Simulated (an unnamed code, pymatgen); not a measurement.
# MgBe3S4: Debye–Waller damping

Space group Pm (no. 6), a = 5.8866 Å, b = 3.5600 Å, c = 6.2980 Å, β = 90.04°.

```csv
site,atom,x,y,z
1a,S,0.6365,0,0.6957
1b,S,0.6432,1/2,0.1352
1b,S,0.1336,1/2,0.8363
1a,S,0.0871,0,0.3400
1a,Mg,0.4970,0,0.3395
1a,Be,0.9994,0,0.6784
1b,Be,0.9957,1/2,0.1622
1b,Be,0.5035,1/2,0.8357
```

The structure is made up (other elements in a known structure type) and was relaxed with DFT (PBE) in that symmetry; it need not be stable.

These are simulated lines (pymatgen; kinematic powder X-ray diffraction, neutral independent atoms without anomalous dispersion, Lorentz-polarisation factor of an unpolarised beam without monochromator).

Radiation: Co Kα (mean) X-rays, λ = 1.79026 Å; lines of intensity 2 or more, those present in all columns. Columns: (0) no thermal factor; (1) isotropic B of 1.7 Å² (S), 1.42 Å² (Mg) and 1.7 Å² (Be); (2) isotropic B of 3.4 Å² (S), 2.84 Å² (Mg) and 3.4 Å² (Be); (3) larger B, to be found. The cell is held.

| 2θ (°) | hkl | s² (Å⁻²) | I (0) | I (1) | I (2) | I (3) |
| --- | --- | --- | --- | --- | --- | --- |
| 16.34 | 001 | 0.0063 | 2.1 | 2.3 | 2.4 | 2.8 |
| 17.49 | 100 | 0.0072 | 5.3 | 5.7 | 6.1 | 7.0 |
| 29.13 | 010 | 0.0197 | 3.0 | 3.1 | 3.2 | 3.4 |
| 33.03 | 002 | 0.0252 | 43.3 | 43.4 | 43.5 | 43.8 |
| 33.58 | 011 | 0.0260 | 100.0 | 100.0 | 100.0 | 100.0 |
| 34.18 | 110 | 0.0269 | 2.5 | 2.6 | 2.6 | 2.7 |
| 35.41 | 200 | 0.0289 | 90.0 | 88.9 | 87.9 | 85.9 |
| 37.60 | 1 0 -2 | 0.0324 | 31.7 | 30.8 | 30.0 | 28.3 |
| 37.62 | 102 | 0.0324 | 34.9 | 34.1 | 33.3 | 31.7 |
| 38.10 | 1 1 -1 | 0.0332 | 68.6 | 66.9 | 65.1 | 61.8 |
| 38.11 | 111 | 0.0333 | 59.9 | 58.0 | 56.1 | 52.6 |
| 39.22 | 2 0 -1 | 0.0351 | 5.7 | 5.6 | 5.5 | 5.3 |
| 39.24 | 201 | 0.0352 | 7.3 | 7.2 | 7.0 | 6.7 |
| 44.61 | 012 | 0.0449 | 9.2 | 8.7 | 8.3 | 7.5 |
| 46.48 | 210 | 0.0486 | 7.6 | 7.2 | 6.7 | 5.9 |
| 48.26 | 1 1 -2 | 0.0521 | 4.9 | 4.5 | 4.1 | 3.5 |
| 48.27 | 112 | 0.0522 | 5.8 | 5.3 | 5.0 | 4.3 |
| 49.22 | 202 | 0.0541 | 17.5 | 16.0 | 14.6 | 12.2 |
| 49.59 | 2 1 -1 | 0.0549 | 38.2 | 34.8 | 31.7 | 26.3 |
| 49.61 | 211 | 0.0549 | 4.1 | 3.7 | 3.3 | 2.6 |

**Question.** What mean B follows from the first and last columns?

ln(I/I₀) falls as −2B s², with s = sin θ/λ. The slope over the lines that keep I > 1.5 is -13.51 Å², so B ≈ 6.75 Å². The last column used isotropic B of 6.8 Å² (S), 5.68 Å² (Mg) and 6.8 Å² (Be); the stronger scatterers weigh most. In terms of ⟨u²⟩ = B/8π², that is 0.0855 Å².

Wall times in the study that this comes from, which may hold more runs than are used here (MgBe3S4), all on 4 threads of AMD EPYC 9B45 (Zen 5), shared host:

| program | run | level | atoms | k-mesh | cutoff | runs | wall time |
| --- | --- | --- | --- | --- | --- | --- | --- |
| pymatgen | X-ray powder pattern | – | – | – | – | 4 | 0.74 to 0.81 s each |
| unnamed code | cell relaxation | PBE | 8 | 5×7×4 | 420 eV | 1 | 7.1 s |

[Logs are printed without paths, hosts, clocks, repeated set-up lines and the standing remarks that a program may print on its own settings, such as how far it seeks lower states.]

[A formula made up here can match a known compound.]
